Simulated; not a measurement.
Entries from a set of simulations; values are calculated unless marked as measured.

```xyz
7
Lattice="-2.176 2.176 6.585 2.176 -2.176 6.585 2.176 2.176 -6.585" Properties=species:S:1:pos:R:3 pbc="T T T" subject="Tl2PdF4, from a guessed structure to a relaxed one" method="DFT, PBEsol, plane-wave PAW, files of the set soft_1, scalar-relativistic, no spin, cell and ions relaxed at zero pressure; PAW set soft_1 (and 1 further level or step)" program="unnamed code" settings_of_one_run="cutoff 420 eV, 9×9×9 k-mesh, Fermi-Dirac occupations, smearing width 0.05 eV, PAW set soft 1" cost="2 runs, 56 s in all on 4 threads of Intel Xeon at 2.60GHz (Ice Lake), shared host (the runs of this entry)" notes="Bands cross the Fermi level, so it is a metal or semimetal at this level. Spin-orbit coupling is left out, which can matter for elements this heavy. The runs have no spin, and magnetism wasn’t tested." space_group_relaxed="I4/mmm" conventional_cell="a = 4.352, b = 4.352, c = 13.171 Å; α = 90.0°, β = 90.0°, γ = 90.0°" volume_per_atom="17.82 Å³ (guess 15.14)"
Tl    0.000    0.000    4.725
Tl    0.000    0.000    8.446
Pd    0.000    0.000    0.000
F     0.000    0.000    2.045
F     0.000    0.000   11.126
F     0.000    2.176    0.000
F     2.176    0.000    0.000
```

[Logs are printed without paths, hosts, clocks, repeated set-up lines and the standing remarks that a program may print on its own settings, such as how far it seeks lower states.]

[Hosts, paths, dates, database ids (printed as entryN), source tags and the programs' standing remarks are cut or masked in the printed files.]
